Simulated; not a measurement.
## Simulated STM of 2H-VSeTe, 2 layers, 2H stacking

What would an STM show on 2H-VSeTe, 2 layers, 2H stacking at several biases?

Calculated with an electronic-structure code; plane-wave DFT, PBE-D3(BJ), built-in PAW, in the first sound run; inputs show where later runs differ.

### Step 1. Starting point

The cell holds 6 atoms: 2 Te, 2 V and 2 Se. Cell: a = 3.465 Å, b = 3.465 Å, c = 51.764 Å, α = 90.0°, β = 90.0°, γ = 120.0°. Vacuum lies along c.

### Step 2. Relaxing the slab

The starting cell is a guess, so the in-plane lattice and the atoms are relaxed first, with the slab cut off from its images along the normal.

Contents of input.yaml:

```yaml
crystal:
  lattice:
    - [3.465, 0.0, 0.0]
    - [-1.7325, 3.0007780241, 0.0]
    - [0.0, 0.0, 51.7640912082]
  atoms:
    - { symbol: Te, position: [0.3333333333, 0.6666666667, 0.3998911121] }
    - { symbol: V, position: [0.0, 0.0, 0.4370992647], spin: 1.0 }
    - { symbol: Se, position: [0.3333333333, 0.6666666667, 0.4690905421] }
    - { symbol: Te, position: [0.0, 0.0, 0.5309094579] }
    - { symbol: V, position: [0.3333333333, 0.6666666667, 0.5681176106], spin: 1.0 }
    - { symbol: Se, position: [0.0, 0.0, 0.6001088879] }
  periodic: [true, true, false]
magnetization:
  spin_polarized: true
kpoints:
  mp_grid: { grid: [9, 9, 1] }
hamiltonian:
  xc: pbe
  dispersion: d3bj
scf:
  occupations: { method: fermi_dirac, width: 0.05 }
  convergence: { dr2_threshold: 1.0e-09 }
relax:
  f_tol: 0.015
  max_steps: 90
  cell: {}
output:
  write_potential: true
  write_density: true
  volumetric_format: npy
```

On the command line:

```
dft run input.yaml --threads 4 --pin off --max-ram 6144MiB --backend cpu --events-out ev --progress --plain --runs-dir out
```

Numbers of over 12 decimals in the logs are rounded to 6 here.

The log of the run:

```text
Warning: relax.cell: scf.convergence.dr2_threshold = 1e-9 eV is looser than the 1.44684225338e-10 eV advised for a relaxation that steers and ends on the stress (1e-10 eV for each atom of the cell: 6, times the square of relax.cell.stress_2d_tol = 0.05 N/m over 20.4 Å (the atoms' height at the walk's start and 5 Å past either face), 2.455e-2 GPa, over a crystal's default 0.05). What an SCF threshold leaves in a stress goes as its square root, and in the free energy as the threshold itself, and one threshold admits the most on a small cell: [figures from the program's tests cut] Set scf.convergence.dr2_threshold to 1.44684225338e-10 eV or tighter. [rest of the remark cut]
Engine: dft, aarch64-unknown-linux-gnu
Pseudopotentials: kind: paw
Pseudopotential: Te, paw, valence charge 16, recommended cutoff 420 eV (normal), Te.paw
Pseudopotential: V, paw, valence charge 13, recommended cutoff 420 eV (normal), V.paw
Pseudopotential: Se, paw, valence charge 16, recommended cutoff 420 eV (normal), Se.paw
Functional definition: PBE
  parameter kappa = 0.804
  parameter beta = 0.066725
  exchange = pbe_x(kappa = kappa, mu = beta*pi^2/3)
  correlation = pbe_c(beta = beta)
Crystal: 6 atoms, lattice volume = 538.227 Å³
Basis set: ecut = 420 eV, 10499 PW (Γ), exchange–correlation on 48×48×720 points (8 copies of the dense FFT grid, shifted against one another)
Bands: 56, of which v1, the nominal top of the filled ones, is band 45 counted from 1 (44 counted from 0)
Symmetry: 6 space group operations
Space group: P3m1 (ITA 156), of the structure as read, at distance tolerance 8.1e-5 Å
Magnetic group: BNS 156.49 (UNI 1279), of the structure as read, at distance tolerance 8.1e-5 Å
k-points: 12 of 81 (time reversal used)
Non-local potential: Te, projectors of the file, l = 0: 2, l = 1: 2, l = 2: 2, l = 3: 2
Non-local potential: V, projectors of the file, l = 0: 3, l = 1: 2, l = 2: 3, l = 3: 1
Non-local potential: Se, projectors of the file, l = 0: 2, l = 1: 2, l = 2: 3, l = 3: 1
PAW form: soft (Blöchl's): semilocal exchange-correlation on the pseudo side does not see the compensation charge
PAW one-centre angular grid: Te, 590 points (default); XC on 64 Gauss nodes
PAW one-centre angular grid: V, 590 points (default); XC on 64 Gauss nodes
PAW one-centre angular grid: Se, 590 points (default); XC on 64 Gauss nodes
Initial density: superposition of atomic densities (neutral atoms: chi_scale 0, normalization atom)
Starting moments: Σ|m| = 2 μB on 2 of 6 sites
Initial wavefunctions: pseudopotential atomic-orbital guess
Functional: x = pbe(κ = 0.804, μ = 0.219515), c = pbe(β = 0.066725)
SCF iter   1: F=—  HF=-30728.648536 eV  |F-HF|=—  |Δ(HF+E_count)|=         —  Δρ=9.87e-3 (↑9.87e-3 ↓8.83e-3)  dr2=4.67e0  dr2_m=3.34e-2  M=1.778 μB ∫|m|=2.140 μB  β_m=0.30  ethr=3.10e-3  ⟨swp⟩=18.0  Hψ=8048  notcnv=0
Mixer restart at iter 1: flushing history
preconditioner: auto → LDOS  [metal: Δε(μ)=0.007 eV  Ē_g=7.164 eV  σ=0.050 eV  W_gap=0.03  n_scr=32 (ndim 8)  ℏωp=9.3 eV  f_vac=0.722  D(μ)=2.85/eV (n_scr^D=16)]
spin=Collinear: LDOS preconditioning applied to the charge; magnetization (m = ρ↑ − ρ↓) channel mixes plain (no charge-response kernel on spin).
SCF iter   2: F=—  HF=-30727.839512 eV  |F-HF|=—  |Δ(HF+E_count)|=   8.09e-1  Δρ=5.46e-3 (↑5.04e-3 ↓5.46e-3)  dr2=5.04e-1  dr2_m=1.74e-2  M=1.806 μB ∫|m|=2.243 μB  β_m=0.37  ethr=3.10e-3  ⟨swp⟩=3.5  Hψ=2469  notcnv=0  defer=48
SCF iter   3: F=—  HF=-30727.800189 eV  |F-HF|=—  |Δ(HF+E_count)|=   3.93e-2  Δρ=3.23e-3 (↑2.27e-3 ↓3.23e-3)  dr2=1.07e-1  dr2_m=9.01e-3  M=1.859 μB ∫|m|=2.344 μB  β_m=0.55  ethr=5.60e-4  ⟨swp⟩=3.1  Hψ=2316  notcnv=0  defer=48
SCF iter   4: F=—  HF=-30727.886010 eV  |F-HF|=—  |Δ(HF+E_count)|=         —  Δρ=2.17e-3 (↑2.00e-3 ↓2.17e-3)  dr2=2.52e-2  dr2_m=1.95e-2  M=1.975 μB ∫|m|=2.681 μB  β_m=0.55  ethr=1.19e-4  ⟨swp⟩=3.3  Hψ=2656  notcnv=0  defer=48
SCF iter   5: F=—  HF=-30727.896440 eV  |F-HF|=—  |Δ(HF+E_count)|=   1.04e-2  Δρ=1.33e-3 (↑1.33e-3 ↓1.19e-3)  dr2=1.17e-2  dr2_m=7.45e-3  M=1.987 μB ∫|m|=2.780 μB  β_m=0.78  ethr=2.80e-5  ⟨swp⟩=3.2  Hψ=2531  notcnv=0  defer=48
SCF iter   6: F=—  HF=-30727.899008 eV  |F-HF|=—  |Δ(HF+E_count)|=         —  Δρ=7.10e-4 (↑6.86e-4 ↓7.10e-4)  dr2=2.34e-2  dr2_m=2.02e-3  M=1.988 μB ∫|m|=2.854 μB  β_m=0.78  ethr=1.30e-5  ⟨swp⟩=3.0  Hψ=2179  notcnv=0  defer=48
SCF iter   7: F=—  HF=-30727.898552 eV  |F-HF|=—  |Δ(HF+E_count)|=   4.56e-4  Δρ=1.93e-4 (↑1.93e-4 ↓1.46e-4)  dr2=2.95e-3  dr2_m=3.87e-5  M=1.992 μB ∫|m|=2.907 μB  β_m=0.63  ethr=1.30e-5  ⟨swp⟩=3.0  Hψ=2155  notcnv=0  defer=46
SCF iter   8: F=—  HF=-30727.898184 eV  |F-HF|=—  |Δ(HF+E_count)|=   3.68e-4  Δρ=9.74e-5 (↑9.74e-5 ↓7.35e-5)  dr2=8.80e-4  dr2_m=1.23e-5  M=1.992 μB ∫|m|=2.911 μB  β_m=0.61  ethr=3.28e-6  ⟨swp⟩=3.3  Hψ=2051  notcnv=0  defer=44
SCF iter   9: F=—  HF=-30727.898178 eV  |F-HF|=—  |Δ(HF+E_count)|=   6.41e-6  Δρ=4.72e-5 (↑4.27e-5 ↓4.72e-5)  dr2=5.78e-5  dr2_m=6.71e-6  M=1.992 μB ∫|m|=2.915 μB  β_m=0.63  ethr=9.78e-7  ⟨swp⟩=2.9  Hψ=1796  notcnv=0  defer=44
SCF iter  10: F=—  HF=-30727.898194 eV  |F-HF|=—  |Δ(HF+E_count)|=   1.62e-5  Δρ=1.84e-5 (↑1.84e-5 ↓1.62e-5)  dr2=2.82e-6  dr2_m=1.32e-6  M=1.992 μB ∫|m|=2.914 μB  β_m=0.82  ethr=6.42e-8  ⟨swp⟩=3.1  Hψ=1983  notcnv=0  defer=44
SCF iter  11: F=—  HF=-30729.654202 eV  |F-HF|=—  |Δ(HF+E_count)|=         —  Δρ=3.00e-2 (↑3.00e-2 ↓2.97e-2)  dr2=2.05e-2  dr2_m=4.39e0  M=-0.129 μB ∫|m|=2.930 μB  β_m=1.00  ethr=3.14e-9  ⟨swp⟩=3.4  Hψ=2648  notcnv=0  defer=44
Mixer restart at iter 11: flushing history
SCF iter  12: F=—  HF=-30727.900510 eV  |F-HF|=—  |Δ(HF+E_count)|=    1.75e0  Δρ=2.24e-3 (↑2.24e-3 ↓1.52e-3)  dr2=1.10e-1  dr2_m=1.64e-2  M=0.007 μB ∫|m|=2.902 μB  β_m=0.82  ethr=5.56e-5  ⟨swp⟩=4.1  Hψ=3359  notcnv=0  defer=44
SCF iter  13: F=—  HF=-30727.900721 eV  |F-HF|=—  |Δ(HF+E_count)|=   2.11e-4  Δρ=7.91e-4 (↑7.91e-4 ↓4.72e-4)  dr2=3.29e-2  dr2_m=1.33e-3  M=-0.085 μB ∫|m|=2.909 μB  β_m=0.73  ethr=5.56e-5  ⟨swp⟩=3.1  Hψ=2577  notcnv=0  defer=45
SCF iter  14: F=—  HF=-30727.901243 eV  |F-HF|=—  |Δ(HF+E_count)|=   5.22e-4  Δρ=4.03e-4 (↑4.03e-4 ↓3.54e-4)  dr2=2.47e-2  dr2_m=1.97e-4  M=-0.064 μB ∫|m|=2.929 μB  β_m=0.56  ethr=3.66e-5  ⟨swp⟩=3.3  Hψ=2551  notcnv=0  defer=47
SCF iter  15: F=—  HF=-30727.899917 eV  |F-HF|=—  |Δ(HF+E_count)|=   1.33e-3  Δρ=1.82e-4 (↑1.82e-4 ↓1.53e-4)  dr2=1.47e-3  dr2_m=8.19e-5  M=-0.069 μB ∫|m|=2.932 μB  β_m=0.71  ethr=2.74e-5  ⟨swp⟩=2.4  Hψ=1688  notcnv=0  defer=47
[...]
relax step   6: F+E_penalty+E_count = -30728.33255527 eV  Δ(F+E_penalty+E_count) = -1.989e-4 eV  max|allowed force component| = 4.395e-3 eV/Å  Δτ_max = 0.0137 Å  P = +0.027 N/m  Ω = 523.948 Å³  energy of the carried Pulay correction = +6.462e-4 eV  fix = [c, alpha, beta]  reactions: c +0.000 N/m  (11 SCF iters, accepted)
Initial wavefunctions: pseudopotential atomic-orbital guess (no wavefunctions were taken with the density)
iter 1 solved again at ethr=2.37e-7 eV; its pass at ethr=3.10e-3 eV (dr2=2.13e-4 eV) is discarded
SCF iter   1: F=—  HF=-30728.331942 eV  |F-HF|=—  |Δ(HF+E_count)|=         —  Δρ=8.48e-6 (↑8.48e-6 ↓8.46e-6)  dr2=6.35e-7  dr2_m=6.88e-9  M=-0.163 μB ∫|m|=2.260 μB  β_m=0.65  ethr=2.37e-7  ⟨swp⟩=6.5  Hψ=13964  notcnv=0
preconditioner: auto → LDOS  [metal: Δε(μ)=0.080 eV  Ē_g=7.275 eV  σ=0.050 eV  W_gap=0.35  n_scr=26 (ndim 8)  ℏωp=9.5 eV  f_vac=0.737  D(μ)=1.65/eV (n_scr^D=12)]
spin=Collinear: LDOS preconditioning applied to the charge; magnetization (m = ρ↑ − ρ↓) channel mixes plain (no charge-response kernel on spin).
SCF iter   2: F=—  HF=-30728.331856 eV  |F-HF|=—  |Δ(HF+E_count)|=   8.52e-5  Δρ=3.86e-6 (↑3.64e-6 ↓3.86e-6)  dr2=7.11e-7  dr2_m=1.34e-9  M=-0.163 μB ∫|m|=2.260 μB  β_m=0.50  ethr=7.05e-10  ⟨swp⟩=4.0  Hψ=3531  notcnv=0
SCF iter   3: F=—  HF=-30728.331856 eV  |F-HF|=—  |Δ(HF+E_count)|=   5.23e-8  Δρ=2.60e-6 (↑2.60e-6 ↓2.26e-6)  dr2=4.81e-7  dr2_m=1.43e-9  M=-0.163 μB ∫|m|=2.260 μB  β_m=0.44  ethr=7.05e-10  ⟨swp⟩=2.7  Hψ=1688  notcnv=0
SCF iter   4: F=—  HF=-30728.331856 eV  |F-HF|=—  |Δ(HF+E_count)|=   5.40e-9  Δρ=1.04e-6 (↑1.01e-6 ↓1.04e-6)  dr2=5.53e-8  dr2_m=2.58e-10  M=-0.163 μB ∫|m|=2.260 μB  β_m=0.43  ethr=5.35e-10  ⟨swp⟩=2.8  Hψ=1675  notcnv=0
SCF iter   5: F=—  HF=-30728.331856 eV  |F-HF|=—  |Δ(HF+E_count)|=   5.11e-8  Δρ=4.78e-7 (↑4.75e-7 ↓4.78e-7)  dr2=4.52e-9  dr2_m=1.04e-10  M=-0.163 μB ∫|m|=2.260 μB  β_m=0.46  ethr=6.14e-11  ⟨swp⟩=2.7  Hψ=1825  notcnv=0
SCF iter   6: F=—  HF=-30728.331857 eV  |F-HF|=—  |Δ(HF+E_count)|=   3.57e-8  Δρ=2.44e-7 (↑2.39e-7 ↓2.44e-7)  dr2=5.45e-10  dr2_m=2.90e-11  M=-0.163 μB ∫|m|=2.260 μB  β_m=0.54  ethr=5.02e-12  ⟨swp⟩=3.0  Hψ=2794  notcnv=0
SCF iter   7: F=—  HF=-30728.331857 eV  |F-HF|=—  |Δ(HF+E_count)|=   1.84e-8  Δρ=1.03e-7 (↑8.99e-8 ↓1.03e-7)  dr2=2.46e-10  dr2_m=1.34e-11  M=-0.163 μB ∫|m|=2.260 μB  β_m=0.54  ethr=1.00e-12  ⟨swp⟩=3.1  Hψ=2223  notcnv=0
SCF iter   8: F=-30728.331857 eV  HF=-30728.331857 eV  |F-HF|=5.82e-10  |Δ(HF+E_count)|=   6.06e-9  Δρ=3.40e-8 (↑3.40e-8 ↓3.34e-8)  dr2=9.32e-11  dr2_m=1.08e-12  M=-0.163 μB ∫|m|=2.260 μB  ethr=1.00e-12  ⟨swp⟩=13.1  Hψ=9022  notcnv=0
the starting moments were not kept: 1 of 2 ended reversed and 1 kept their direction, counting a site from 0.1 of the cell's largest site moment. The largest reversed, site 4 (counted from 0, in the order of the report's site_moments_mub), started with +1.0 μB and closes at -8.5e-1 μB in its sphere. The net magnetisation is 1.6e-1 μB in size, at most 0.1 of the 2 μB that the starting moments add up to as vectors.
SCF 7 converged in 8 iterations: F = -30728.331857 eV  dr2 = 9.32e-11
relax step   7: F+E_penalty+E_count = -30728.33185654 eV  Δ(F+E_penalty+E_count) = +6.987e-4 eV  max|allowed force component| = 4.426e-3 eV/Å  Δτ_max = 0.0000 Å  P = +0.032 N/m  Ω = 523.948 Å³  fix = [c, alpha, beta]  reactions: c +0.000 N/m  stress off target by 3.16e-2 N/m on what of the cell is left free  SCF on the basis re-selected at this cell (its energy is not comparable with the rows above)  (8 SCF iters)
basis re-selected at this cell: Δ(F+E_penalty+E_count) = +6.987e-4 eV, ΔP = +0.004 N/m vs the last step (what re-selecting the basis moved, of the pressure what is left beyond the Pulay correction that the steps carried, after the strain that the cell walked since its last selection, with what the two solves' SCF thresholds leave and, on support functions, any second-order correction that the steps lacked; it is no m [...]
WARN: The output density's exchange-correlation potential varies sharply where the density is thin. Do not read a vacuum level from v_tot or v_xc, or from such a field of the output density. On a cell that repeats whose density bears no net charge and no dipole along the vacuum's axis use v_es (v_loc + v_h of the components); under efield.dipole_correction with no amplitude use v_es + v_field, which holds any externa [...]
SCF converged after 8 iterations
Magnetization: -0.1628 μB (44.9186 up, 45.0814 down)
Absolute magnetization: 2.2597 μB (∫|ρ↑−ρ↓|, with the PAW one-centre terms)
Spin contamination: 0.8460 ħ² per cell (⟨S²⟩ above its minimum at these occupations)
Per-site moments (μB) at R_I (Å): [(-0.042552, 1.113579), (0.722274, 1.019482), (-0.021758, 1.019482), (0.051717, 1.113847), (-0.848055, 1.022771), (0.017829, 1.022771)]
Free energy (F): -30728.331857 eV
Harris-Foulkes:  -30728.331857 eV  (|F-HF|=5.82e-10)
Internal energy: -30728.317369 eV  (E = F + TS)
E sigma→0 (E₀):  -30728.324613 eV
Entropy (-TS):   -0.014488 eV (-2.415 meV/atom)
Fermi energy:    -5.038309 eV
--- Per-component energies (eV) ---
  E_band       = -3007.727370
  E_kinetic    = 1273.843059
  E_local      = -651042.954400  (includes V_loc(G=0)·N_el)
  E_nonlocal   = -1900.921914
  E_hartree    = 325059.710575
  E_xc         = -719.387376
  E_vxc        = -737.376158  (∫ρ·V_xc dr)
  E_paw        = -15374.296031  (= ΣΔE_a)
  E_vpaw       = -719.737528  (= ΣTr[D̂ρ^β])
  E_aug_tail   = -0.000928  (compensation charges beyond the density's cutoff)
  E_ewald      = 311978.186991
  E_disp       = -2.497344  (pairwise vdW)
  E_smearing   = -0.014488  (= −TS)
  E_closure    = 0.000000  (closes the sum)
  Σ components = -30728.331857   (vs F -30728.331857, Δ=0.00e0)
--- Forces (eV/Å), atoms counted from 1 ---
  atom   1  Te    -0.00000000    -0.00000000     0.00218329
  atom   2  V      0.00000000     0.00000000    -0.00442591
  atom   3  Se     0.00000000    -0.00000000     0.00090277
  atom   4  Te     0.00000000     0.00000000    -0.00037382
  atom   5  V      0.00000000    -0.00000000     0.00192565
  atom   6  Se     0.00000000     0.00000000    -0.00021304
  max |Σ_I F_I| component: 1.05e-6 eV/Å
--- 2D stress c σ (N/m, compression-positive) ---
        0.031590       0.000000       0.000000
        0.000000       0.031590       0.000000
        0.000000       0.000000       0.000000
  P = ½ c Tr σ = 0.0316 N/m
--- Band table (eV; the first three rows and the last of 24) ---
  k-point 0 ↑: bands = [... 41 lower, -5.6232, -5.1155, -5.1155, -4.6984, -4.0847, -2.6092, -2.6092, -2.2316, ... 7 higher]
  k-point 1 ↑: bands = [... 41 lower, -5.7507, -5.4575, -5.2544, -4.8280, -4.2003, -2.9400, -2.7087, -2.7066, ... 7 higher]
  k-point 2 ↑: bands = [... 41 lower, -6.0228, -5.9058, -5.4422, -5.3384, -4.5504, -3.7919, -3.2751, -3.2068, ... 7 higher]
  k-point 11 ↓: bands = [... 41 lower, -7.9123, -6.3713, -6.3318, -5.1908, -4.4865, -4.4577, -3.5693, -3.4905, ... 7 higher]
  the weakly bound empty levels are not read free of the cell's end (no_gap_told)
--- Relaxed structure (6 steps of the walk, 5 accepted, 1 SCFs on fresh bases) ---
  F+E_penalty+E_count = -30728.33185654 eV   max|allowed force component| = 4.426e-3 eV/Å   (the final SCF, on the basis selected at the relaxed cell)
  cell:  # Å, volume = 523.9482 Å³
    - [3.418728, 0, 0]
    - [-1.709364, 2.960705, 0]
    - [0, 0, 51.7640912082]
  atoms:
    - { symbol: Te, position: [0.333333, 0.666667, 0.405431] }
    - { symbol: V, position: [4.324128921271674e-18, -2.775557561562891e-17, 0.441010] }
    - { symbol: Se, position: [0.333333, 0.666667, 0.469744] }
    - { symbol: Te, position: [-1.4298442497894946e-18, -2.775557561562891e-17, 0.529616] }
    - { symbol: V, position: [0.333333, 0.666667, 0.565213] }
    - { symbol: Se, position: [-6.53101265901759e-18, -2.775557561562891e-17, 0.594202] }
```

Elapsed: 3 min, on 4 threads of Arm Neoverse V2, shared host; peak memory 1.6 GiB.

The steps of the relaxation:

```csv
step,energy less that of the first step (eV),largest force component (eV/Å),volume (Å³)
1,0.0000,1.5868,538.23
2,-0.3061,0.9359,532.95
3,-0.4283,0.1438,524.00
4,-0.4190,0.1372,523.51
5,-0.4324,0.0182,523.99
6,-0.4326,0.0044,523.95
7*,-0.4319,0.0044,523.95
```

Relaxation steps marked * repeat the geometry before them on a plane-wave basis chosen anew for their cell, so energy and pressure can jump there. Relaxation step 4 was tried and not accepted.

The run keeps the 6 symmetry operations that it works with, so distortions that break them were not tested.

```csv
cell as run,before,after,change
a (Å),3.465,3.419,-1.3 %
b (Å),3.465,3.419,-1.3 %
```

The atoms that moved most (Å, along periodic axes as changes of fractional coordinates times the final cell, across vacuum about the mean position):

```csv
atom,dx,dy,dz,length
Se6,0.000,0.000,-0.306,0.306
Te1,0.000,0.000,0.287,0.287
V2,0.000,0.000,0.202,0.202
V5,0.000,0.000,-0.150,0.150
Te4,0.000,0.000,-0.067,0.067
Se3,0.000,0.000,0.034,0.034
```

Final coordinates:

```xyz
6
Lattice="3.4187 0.0000 0.0000 -1.7094 2.9607 0.0000 0.0000 0.0000 51.7641" Properties=species:S:1:pos:R:3
Te    0.0000    1.9738   20.9868
V     0.0000    0.0000   22.8285
Se    0.0000    1.9738   24.3159
Te    0.0000    0.0000   27.4151
V     0.0000    1.9738   29.2578
Se    0.0000    0.0000   30.7583
```

Numbers from this step:

```
energy at zero smearing : -30728.3246 eV
total moment            : -0.1628 μB
site moments            : -0.04255, 0.7223, -0.02176, 0.05172, -0.8481, 0.01783 μB
```

Site moment by atom:

```csv
atom,site moment (μB)
Te1,-0.043
V2,0.722
Se3,-0.022
Te4,0.052
V5,-0.848
Se6,0.018
```

The lattice constant a goes from 3.465 to 3.419 Å.

(Part 1 of 4 ends here.)

[Logs are printed without paths, hosts, clocks, repeated set-up lines and the standing remarks that a program may print on its own settings, such as how far it seeks lower states.]

[Hosts, paths, dates, database ids (printed as entryN), source tags and the programs' standing remarks are cut or masked in the printed files.]
